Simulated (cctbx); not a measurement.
**What is wrong with this refinement?**

Cell a = 9.4620 Å, b = 9.4620 Å, c = 9.4620 Å, α = 90.00°, β = 90.00°, γ = 90.00°; space group F-43m (no. 216).

The data are simulated with cctbx, not measured: synchrotron X-rays, λ = 0.7749 Å, to d = 0.65 Å, 95 % of the full sphere, strongest reflection 70000 counts, noise from counting, a 1.5 % proportional error and a noise floor of 8 counts (s.d.); no absorption, and some extinction, which the refinements don't model.

An anisotropic refinement with weights 1/σ² prints:

```text
Rint 0.013, 36 unique reflections to 1.31 A
cycle     R1     wR2    GooF  max shift (A)
   1  0.0070  0.0153   2.068   0.01387
   2  0.0064  0.0124   1.677   0.00000
final R1 0.0064 wR2 0.0124 GooF 1.677  parameters 8  data/parameter 4.5
atom        x        y        z      Ueq    occ   su(xyz)  su(Uiso or U11)
Sb1    0.00000  0.00000  0.00000   0.0233  1.000  0.00000  0.0027
Sn1    0.50000  0.00000  0.00000   0.0166  1.000  0.00000  0.0023
Sr1    0.25000  0.25000  0.25000   0.0273  1.000  0.00000  0.0008
S1     0.50000  0.00000  0.74986   0.0274  1.000  0.00139  0.0006
Na1    0.25000  0.25000  0.75000   0.0453  1.000  0.00000  0.0018
difference map: max 0.06 min -0.15 rms 0.04
Q1    0.1140  0.1140  0.2511   48    0.07  1.53 A from S1
Q2    0.1137  0.1137  0.7513   48    0.06  1.52 A from S1
Q3    0.0062  0.1362  0.3638   48    0.04  1.68 A from S1
Q4    0.0119  0.1371  0.1371   48    0.04  1.68 A from S1
```

Q: Accept it or mend it, and why?

Mend it. The fault: data cut at low resolution. Against the right model at the same level, R1 goes from 0.0067 to 0.0064 and GooF from 1.22 to 1.68. The atoms are right, but there are too few data for the parameters: R1 flatters and the s.u.s grow. Data per parameter fall from 24.9 to 4.5.

The compound is NaSrSnSbS6. The right model at the same level gives:

```text
Rint 0.018, 199 unique reflections to 0.65 A
cycle     R1     wR2    GooF  max shift (A)
   1  0.0115  0.0233   2.416   0.00851
   2  0.0067  0.0118   1.218   0.00007
final R1 0.0067 wR2 0.0118 GooF 1.218  parameters 8  data/parameter 24.9
atom        x        y        z      Ueq    occ   su(xyz)  su(Uiso or U11)
Sb1    0.00000  0.00000  0.00000   0.0215  1.000  0.00000  0.0002
Sn1    0.50000  0.00000  0.00000   0.0178  1.000  0.00000  0.0001
Sr1    0.25000  0.25000  0.25000   0.0272  1.000  0.00000  0.0001
S1     0.50000  0.00000  0.74748   0.0269  1.000  0.00033  0.0001
Na1    0.25000  0.25000  0.75000   0.0427  1.000  0.00000  0.0004
Flack x: 0.2(2)
Hooft y: -0.140(107)  Bijvoet pairs: 86
difference map: max 0.16 min -0.24 rms 0.05
Q1    0.1286  0.1286  0.1286   16    0.16  1.99 A from Sr1
Q2    0.1275  0.1275  0.7465   48    0.12  1.64 A from Na1
Q3    0.1240  0.1240  0.6240   16    0.09  2.03 A from Sn1
Q4    0.1346  0.1346  0.3654   16    0.09  1.89 A from Sr1
Q5    0.1611  0.1611  0.8389   16    0.09  1.46 A from Na1
Q6    0.1823  0.1823  0.1823   16    0.08  1.11 A from Sr1
```

The model is made up (kin elements in a known structure type, no relaxation), so it says nothing on whether the phase exists.

Measured cost of the runs behind these results (cctbx, NaSrSnSbS6), all on 1 thread of Arm Neoverse V2, shared host:

| run | wall time |
| --- | --- |
| refinement | 0.48 s |
| refinement (altered settings) | 0.39 s |

[Middle refinement cycles are left out of these outputs.]

[Logs are printed without paths, hosts, clocks, repeated set-up lines and the standing remarks that a program may print on its own settings, such as how far it seeks lower states.]
